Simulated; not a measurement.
**Twisted fluorographene monolayer on bilayer, 27.80° (156 atoms): a short ab initio trajectory**

How do the atoms of twisted fluorographene monolayer on bilayer, 27.80° (156 atoms) move, and what local order do they keep?

Calculated with an electronic-structure code; Kohn-Sham DFT, RPBE+D4, PAW (set soft_2), plane waves.

## (1) The structure

The cell holds 156 atoms: 78 C and 78 F. Its edges and angles: a = 9.374 Å, b = 9.374 Å, c = 31.440 Å, α = 90.0°, β = 90.0°, γ = 120.0°. It derives from CF (fluorographene). Fluorographene (a = 2.6 Å) under fluorographene (a = 2.6 Å), monolayer on bilayer, commensurate cell of 13 unit cells a layer, twist 27.80 deg; facing planes 2.85, 2.87 Å apart; 16 Å of vacuum; layers as built, displaced by a Gaussian of 0.01 Å. Regions: layer 1, 52 atoms (26 C and 26 F); layer 2, 52 atoms (26 C and 26 F); layer 3, 52 atoms (26 C and 26 F). Vacuum lies along c.

What the set-up can't give: Only the Γ point is sampled, in a cell whose shortest periodic width is 8 Å.

## (2) Single point at the start

The forces at the start show how far the geometry lies from a minimum of this functional.

The input, input.yaml:

```yaml
crystal:
  lattice:
    - [9.3744, 0.0, 0.0]
    - [-4.6872, 8.11847, 0.0]
    - [0.0, 0.0, 31.44]
  atoms:
    - { symbol: C, position: [0.12941, 0.17959, 0.31377] }
    - { symbol: C, position: [0.17756, 0.04813, 0.29796] }
    - { symbol: F, position: [0.1291, 0.17866, 0.35747] }
    - { symbol: F, position: [0.17952, 0.04968, 0.25493] }
    [... 146 atom lines left out ...]
    - { symbol: F, position: [0.97333, 0.40938, 0.74529] }
    - { symbol: F, position: [0.02504, 0.59138, 0.64213] }
    - { symbol: C, position: [0.90004, 0.64322, 0.70196] }
    - { symbol: C, position: [0.95144, 0.81948, 0.68662] }
    - { symbol: F, position: [0.89721, 0.64206, 0.74572] }
    - { symbol: F, position: [0.9498, 0.82097, 0.64236] }
kpoints:
  mp_grid: { grid: [1, 1, 1] }
hamiltonian:
  xc: rpbe
  dispersion: d4
scf:
  occupations: { method: fixed }
output:
  forces: true
```

Started as:

```sh
$ dft run input.yaml --threads 4 --pin off --max-ram 8192MiB --backend cpu --events-out ev --progress --plain --runs-dir out
```

Wall time 31 s (4 threads of Arm Neoverse V2, shared host); peak memory 3.2 GiB; 2 min of CPU time.

The run gave:

```
free energy            : -82834.6805 eV
free energy per atom   : -530.9915 eV/atom
SCF cycles             : 9
r.m.s. force component : 0.4002 eV/Å
longest force          : 1.646 eV/Å
Fermi energy           : -0.6023 eV
```

The r.m.s. force component of 0.40 eV/Å sets the starting point.

Length of the force by element:

| element | coordination | atoms | mean length of the force (eV/Å) | spread | least | most |
| --- | --- | --- | --- | --- | --- | --- |
| C | all | 78 | 0.816 | 0.309 | 0.247 | 1.65 |
| F | all | 78 | 0.391 | 0.218 | 0.0583 | 0.933 |

## (3) Dynamics started at 400 K

A Langevin thermostat couples each atom to a heat bath, at the price of damped dynamics. The time step is 1.0 fs.

input.yaml: that of step 2 with these lines changed.

```diff
@@ -16 +16,8 @@
   forces: true
+md:
+  timestep: 1.0
+  n_steps: 100
+  ensemble: nvt_langevin
+  temperature: 400
+  initial_velocities: maxwell_boltzmann
+  seed: 9065
```

It took 37 min on 4 threads; peak memory 3.5 GiB.

The program notes that it switched symmetry off.

Rows from the run:

| time (fs) | T (K) | potential (meV/atom) |
| --- | --- | --- |
| 0.0 | 397 | 0.0 |
| 7.0 | 227 | 24.2 |
| 13.0 | 273 | 22.4 |
| 20.0 | 200 | 33.2 |
| 27.0 | 258 | 30.7 |
| 33.0 | 239 | 34.7 |
| 40.0 | 269 | 34.3 |
| 47.0 | 337 | 29.7 |
| 53.0 | 305 | 35.6 |
| 60.0 | 318 | 34.5 |
| 67.0 | 341 | 34.9 |
| 73.0 | 345 | 34.2 |
| 80.0 | 292 | 41.4 |
| 87.0 | 325 | 40.0 |
| 93.0 | 353 | 37.8 |
| 100.0 | 302 | 45.1 |

Mean square displacement from the first frame to the last: C 0.012 Å², F 0.020 Å².

The mean square displacement by time lag:

| time lag (fs) | C (Å²) | F (Å²) |
| --- | --- | --- |
| 1.0 | 6.4e-5 | 3.6e-5 |
| 3.0 | 5.6e-4 | 3.2e-4 |
| 5.0 | 0.00147 | 8.6e-4 |
| 7.0 | 0.00266 | 0.00163 |
| 11.0 | 0.00526 | 0.00374 |
| 13.0 | 0.00636 | 0.00500 |
| 15.0 | 0.00720 | 0.00635 |
| 17.0 | 0.00771 | 0.00777 |
| 19.0 | 0.00792 | 0.00923 |
| 21.0 | 0.00789 | 0.0107 |
| 23.0 | 0.00771 | 0.0122 |
| 27.0 | 0.00737 | 0.0151 |
| 29.0 | 0.00739 | 0.0165 |
| 31.0 | 0.00759 | 0.0179 |
| 33.0 | 0.00796 | 0.0192 |
| 35.0 | 0.00848 | 0.0205 |
| 37.0 | 0.00907 | 0.0217 |
| 39.0 | 0.00966 | 0.0228 |
| 43.0 | 0.0106 | 0.0248 |
| 45.0 | 0.0109 | 0.0256 |
| 47.0 | 0.0109 | 0.0263 |
| 50.0 | 0.0108 | 0.0272 |

Over the second half of 100 fs the temperature averages 321 K with swings of 23 K r.m.s. From first frame to last F has the largest mean square displacement, 0.020 Å² at the end; the farthest move is 0.25 Å. The mean temperature of 321 K lies well off the 400 K of the input, so the thermostat hasn't yet brought the run to equilibrium. The run spans 0.10 ps, too short for its means to be equilibrium values.

## (4) Distances and neighbours late in the run

The g(r) is a mean over the second half; what follows it is taken at the last frame.

Bonds before and after, by the cutoffs listed below:

| pair | bonds before | bonds after | mean before (Å) | mean after (Å) | spread before (Å) | spread after (Å) |
| --- | --- | --- | --- | --- | --- | --- |
| C-C | 117 | 117 | 1.578 | 1.578 | 0.015 | 0.043 |
| C-F | 78 | 78 | 1.377 | 1.384 | 0.014 | 0.034 |

Mean of 14 frames; normalised to the volume that the atoms fill. g(r), total and by pair (bins of 0.2 Å):

| r (Å) | total | C-C | C-F | F-F |
| --- | --- | --- | --- | --- |
| 1.30 | 1.41 | 0.00 | 2.82 | 0.00 |
| 1.50 | 1.85 | 5.80 | 0.80 | 0.00 |
| 1.70 | 0.61 | 2.44 | 0.00 | 0.00 |
| 1.90 | 0.00 | 0.00 | 0.00 | 0.00 |
| 2.10 | 0.00 | 0.00 | 0.00 | 0.00 |
| 2.30 | 0.95 | 0.00 | 1.85 | 0.09 |
| 2.50 | 2.40 | 3.08 | 1.73 | 3.05 |
| 2.70 | 1.55 | 3.01 | 0.15 | 2.90 |
| 2.90 | 1.95 | 0.42 | 3.59 | 0.20 |
| 3.10 | 1.03 | 1.80 | 1.02 | 0.31 |
| 3.30 | 0.18 | 0.00 | 0.08 | 0.57 |
| 3.50 | 0.92 | 0.00 | 1.22 | 1.26 |
| 3.70 | 0.34 | 0.00 | 0.36 | 0.66 |
| 3.90 | 0.36 | 1.25 | 0.00 | 0.17 |
| 4.10 | 0.43 | 1.32 | 0.02 | 0.37 |
| 4.30 | 0.90 | 0.02 | 1.29 | 1.01 |
| 4.50 | 1.73 | 1.96 | 1.45 | 2.06 |
| 4.70 | 0.99 | 0.04 | 1.68 | 0.55 |
| 4.90 | 0.46 | 0.00 | 0.59 | 0.65 |
| 5.10 | 0.91 | 0.76 | 0.42 | 2.05 |
| 5.30 | 1.15 | 1.09 | 1.17 | 1.15 |
| 5.50 | 0.74 | 1.07 | 0.91 | 0.10 |
| 5.70 | 0.77 | 0.13 | 1.42 | 0.10 |
| 5.90 | 0.44 | 0.39 | 0.62 | 0.12 |
| 6.10 | 0.48 | 0.56 | 0.43 | 0.52 |
| 6.30 | 0.86 | 0.64 | 0.74 | 1.32 |
| 6.50 | 0.50 | 1.11 | 0.19 | 0.52 |
| 6.70 | 0.74 | 0.73 | 0.63 | 0.96 |

Bonds by pair of elements; cutoffs follow the first minimum of g(r), held within bounds set by covalent radii, and pairs that aren't listed don't count as bonded:

| pair A-B | cutoff (Å) | bonds | mean length (Å) | spread (Å) | shortest (Å) | B about A | A about B |
| --- | --- | --- | --- | --- | --- | --- | --- |
| C-C | 1.85 | 117 | 1.58 | 0.043 | 1.47 | 3 | 3 |
| C-F | 1.62 | 78 | 1.38 | 0.034 | 1.33 | 1 | 1 |

How many atoms have how many bonded neighbours:

| element | mean | 1 | 4 |
| --- | --- | --- | --- |
| C | 4 | 0 | 78 |
| F | 1 | 78 | 0 |

Bond angles (no mean is given where the spread exceeds 20°):

| angle | count | mean (°) | spread (°) |
| --- | --- | --- | --- |
| C-C-C | 234 | 111 | 2.4 |
| C-C-F | 234 | 108 | 3.6 |

By these cutoffs all C atoms have 4 and all F atoms have 1 bonded neighbour. The C-C-C angle averages 111° with a spread of 2°.

## (5) Single point at the last frame

The last frame is solved once more, with the analyses that the dynamics left out.

The input, input.yaml:

```yaml
crystal:
  lattice:
    - [9.3744, 0.0, 0.0]
    - [-4.6872, 8.11847, 0.0]
    - [0.0, 0.0, 31.44]
  atoms:
    - { symbol: C, position: [0.12281, 0.17428, 0.31074] }
    - { symbol: C, position: [0.16971, 0.04589, 0.29429] }
    - { symbol: F, position: [0.12406, 0.18118, 0.35348] }
    - { symbol: F, position: [0.18251, 0.04836, 0.25129] }
    [... 146 atom lines left out ...]
    - { symbol: F, position: [0.95777, 0.40691, 0.74588] }
    - { symbol: F, position: [0.02635, 0.59211, 0.63958] }
    - { symbol: C, position: [0.89205, 0.64055, 0.70035] }
    - { symbol: C, position: [0.93803, 0.81025, 0.68818] }
    - { symbol: F, position: [0.88511, 0.62495, 0.74596] }
    - { symbol: F, position: [0.93594, 0.82781, 0.6422] }
kpoints:
  mp_grid: { grid: [1, 1, 1] }
hamiltonian:
  xc: rpbe
  dispersion: d4
scf:
  occupations: { method: fixed }
output:
  forces: true
  populations: true
  dos:
    method: { smearing: { sigma: 0.08 } }
    de: 0.1
    projected:
      site_lists:
        C: [C]
        F: [F]
        layer_1: [0, 1, 2, 3, 4, 5, 6, 7, 8, 9, 10, 11, 12, 13, 14, 15, 16, 17, 18, 19, 20, 21, 22, 23, 24, 25, 26, 27, 28, 29, 30, 31, 32, 33, 34, 35, 36, 37, 38, 39, 40, 41, 42, 43, 44, 45, 46, 47, 48, 49, 50, 51]
        layer_2: [52, 53, 54, 55, 56, 57, 58, 59, 60, 61, 62, 63, 64, 65, 66, 67, 68, 69, 70, 71, 72, 73, 74, 75, 76, 77, 78, 79, 80, 81, 82, 83, 84, 85, 86, 87, 88, 89, 90, 91, 92, 93, 94, 95, 96, 97, 98, 99, 100, 101, 102, 103]
        layer_3: [104, 105, 106, 107, 108, 109, 110, 111, 112, 113, 114, 115, 116, 117, 118, 119, 120, 121, 122, 123, 124, 125, 126, 127, 128, 129, 130, 131, 132, 133, 134, 135, 136, 137, 138, 139, 140, 141, 142, 143, 144, 145, 146, 147, 148, 149, 150, 151, 152, 153, 154, 155]
  eigenvalues: true
  write_density: true
  write_potential: true
  volumetric_format: npy
```

Wall time 59 s (4 threads); peak memory 3.5 GiB.

The program notes that the exchange-correlation potential is rough where the density is thin.

Numbers from this run:

| Quantity | Value |
| --- | --- |
| free energy | -82827.6482 eV |
| free energy per atom | -530.9465 eV/atom |
| SCF cycles | 9 |
| r.m.s. force component | 1.013 eV/Å |
| longest force | 4.148 eV/Å |
| Fermi energy | -0.4322 eV |
| gap (highest filled to lowest empty level) | 2.578 eV |
| potential in mid-vacuum, over the Fermi level | 7.396 eV |
| potential 4.5 Å over the upper face | 7.396 eV |
| potential 4.5 Å under the lower face | 7.395 eV |
| spilling of the projection | 0.006751 |

Length of the force by element:

| element | coordination | atoms | mean length of the force (eV/Å) | spread | least | most |
| --- | --- | --- | --- | --- | --- | --- |
| C | all | 78 | 2.01 | 0.824 | 0.195 | 4.15 |
| F | all | 78 | 1.08 | 0.517 | 0.257 | 3.34 |

Löwdin charges by element (they lack the spilled electrons, 0.037 e an atom on average):

| element | coordination | atoms | mean charge (e) | spread | least | most |
| --- | --- | --- | --- | --- | --- | --- |
| C | all | 78 | 0.294 | 0.0085 | 0.268 | 0.311 |
| F | all | 78 | -0.22 | 0.0151 | -0.256 | -0.185 |

By region:

| region | atoms | mean length of the force (eV/Å) |
| --- | --- | --- |
| layer 1 | 52 | 1.54 |
| layer 2 | 52 | 1.54 |
| layer 3 | 52 | 1.56 |

Density of states as counts of states in windows of 1 eV (from the Fermi level), total and the larger projections:

| from (eV) | to (eV) | total | F p | layer 2 | layer 3 | layer 1 | C p | C s |
| --- | --- | --- | --- | --- | --- | --- | --- | --- |
| -18 | -17 | 0.0 | 0.0 | 0.0 | 0.0 | 0.0 | 0.0 | 0.0 |
| -17 | -16 | 6.2 | 0.4 | 2.2 | 2.0 | 2.0 | 0.8 | 3.6 |
| -16 | -15 | 34.9 | 2.3 | 11.6 | 11.8 | 11.0 | 9.7 | 16.6 |
| -15 | -14 | 0.9 | 0.1 | 0.0 | 0.0 | 0.9 | 0.3 | 0.4 |
| -14 | -13 | 28.0 | 2.8 | 11.0 | 11.1 | 5.6 | 10.2 | 12.1 |
| -13 | -12 | 8.4 | 1.0 | 1.0 | 1.1 | 6.3 | 3.1 | 3.5 |
| -12 | -11 | 35.6 | 5.0 | 11.7 | 11.7 | 11.9 | 19.7 | 9.0 |
| -11 | -10 | 0.0 | 0.0 | 0.0 | 0.0 | 0.0 | 0.0 | 0.0 |
| -10 | -9 | 20.4 | 12.0 | 7.8 | 6.7 | 5.6 | 3.6 | 2.3 |
| -9 | -8 | 59.1 | 29.5 | 20.5 | 19.5 | 18.5 | 20.4 | 4.6 |
| -8 | -7 | 87.0 | 40.2 | 27.3 | 28.0 | 30.9 | 41.0 | 1.5 |
| -7 | -6 | 60.8 | 39.1 | 19.7 | 20.5 | 20.3 | 19.3 | 0.6 |
| -6 | -5 | 39.2 | 18.6 | 12.6 | 13.1 | 13.3 | 19.6 | 0.6 |
| -5 | -4 | 99.7 | 85.9 | 33.5 | 31.9 | 33.6 | 10.1 | 2.8 |
| -4 | -3 | 102.0 | 93.4 | 33.7 | 35.0 | 32.7 | 5.9 | 2.0 |
| -3 | -2 | 71.1 | 55.7 | 23.4 | 24.0 | 23.1 | 12.2 | 2.6 |
| -2 | -1 | 36.4 | 23.5 | 11.9 | 11.9 | 12.3 | 12.4 | 0.3 |
| -1 | 0 | 9.8 | 4.2 | 4.0 | 4.0 | 1.8 | 5.5 | 0.0 |
| 0 | 1 | 2.5 | 0.9 | 0.0 | 0.0 | 2.5 | 1.5 | 0.0 |
| 1 | 2 | 0.0 | 0.0 | 0.0 | 0.0 | 0.0 | 0.0 | 0.0 |
| 2 | 3 | 4.0 | 0.9 | 1.8 | 1.9 | 0.1 | 2.4 | 0.1 |
| 3 | 4 | 2.0 | 0.5 | 0.1 | 0.0 | 1.8 | 1.2 | 0.0 |
| 4 | 5 | 23.8 | 5.7 | 9.8 | 9.5 | 3.7 | 15.2 | 0.6 |

The curve was stored every 0.100 eV, coarse against its broadening of 0.08 eV, so these counts are rough.

With fixed occupations the program's Fermi level is the highest filled level; weight inside the gap is the broadening of levels at its edges.

Between -26 and -18 eV lie 155 more states.

The levels nearest the highest filled one (over half full), pooled over k-points and spins:

| level less the highest filled one (eV) | occupation |
| --- | --- |
| -0.509 | 2 |
| -0.439 | 2 |
| -0.352 | 2 |
| -0.275 | 2 |
| -0.0561 | 2 |
| 0 | 2 |
| 2.58 | 0 |
| 2.79 | 0 |
| 3.15 | 0 |
| 4.20 | 0 |
| 4.31 | 0 |
| 4.38 | 0 |

Planar average of the electrostatic potential energy along the normal, with the Fermi level as zero, after a running mean with a triangular window 4 Å wide at its base:

| height (Å) | potential energy (eV) |
| --- | --- |
| 0.0 | 7.40 |
| 0.9 | 7.40 |
| 1.7 | 7.40 |
| 2.6 | 7.40 |
| 3.6 | 7.40 |
| 4.5 | 7.40 |
| 5.4 | 7.36 |
| 6.3 | 6.38 |
| 7.1 | 3.44 |
| 8.0 | -2.17 |
| 8.9 | -7.55 |
| 9.9 | -9.11 |
| 10.8 | -4.70 |
| 11.6 | 1.21 |
| 12.5 | 3.98 |
| 13.4 | 2.54 |
| 14.3 | -3.16 |
| 15.1 | -8.37 |
| 16.2 | -8.90 |
| 17.0 | -3.98 |
| 17.9 | 1.95 |
| 18.8 | 4.02 |
| 19.6 | 1.92 |
| 20.5 | -4.04 |
| 21.4 | -8.94 |
| 22.4 | -8.29 |
| 23.3 | -3.02 |
| 24.2 | 2.90 |
| 25.0 | 6.11 |
| 25.9 | 7.33 |
| 26.8 | 7.39 |
| 27.7 | 7.40 |
| 28.7 | 7.40 |
| 29.5 | 7.40 |
| 30.4 | 7.40 |
| 31.3 | 7.40 |

Mean Löwdin charges: C +0.29, F -0.22 e (they miss 0.68 % of the electrons, so they add up to more than the cell's charge). Charges this small depend on the projection, at times even in sign. The largest share in the top eV of filled states is C p (57 % of the projected weight), and in the lowest eV of empty states C p (63 % of the projected weight). The potential stands 7.40 eV above the highest filled level over the upper face and 7.40 eV under the lower one, a reading of the ionisation potential at this level on the run's k-points.

## (6) Outcome

```json
{"mean temperature, second half": "320.7 K", "temperature swing, second half": "23.44 K", "free energy per atom": "-530.9465 eV/atom", "r.m.s. force component": "1.013 eV/Å", "gap (highest filled to lowest empty level)": "2.578 eV", "potential in mid-vacuum, over the Fermi level": "7.396 eV", "wall time of the 3 DFT runs": "39 min"}
```

Over the second half of 100 fs the temperature averages 321 K with swings of 23 K r.m.s. The mean temperature of 321 K lies well off the 400 K of the input, so the thermostat hasn't yet brought the run to equilibrium. The run spans 0.10 ps, too short for its means to be equilibrium values. Counting bonds as in the table, all C atoms have 4 and all F atoms have 1 bonded neighbour. Between filled and empty levels lie 2.58 eV at Γ alone; the mesh holds the band edges only if they fold onto it, so the gap at this level can be narrower or closed, while semilocal functionals tend to narrow gaps against experiment. The potential stands 7.40 eV above the highest filled level over the upper face and 7.40 eV under the lower one, a reading of the ionisation potential at this level on the run's k-points.

[Logs are printed without paths, hosts, clocks, repeated set-up lines and the standing remarks that a program may print on its own settings, such as how far it seeks lower states.]

[Hosts, paths, dates, database ids (printed as entryN), source tags and the programs' standing remarks are cut or masked in the printed files.]
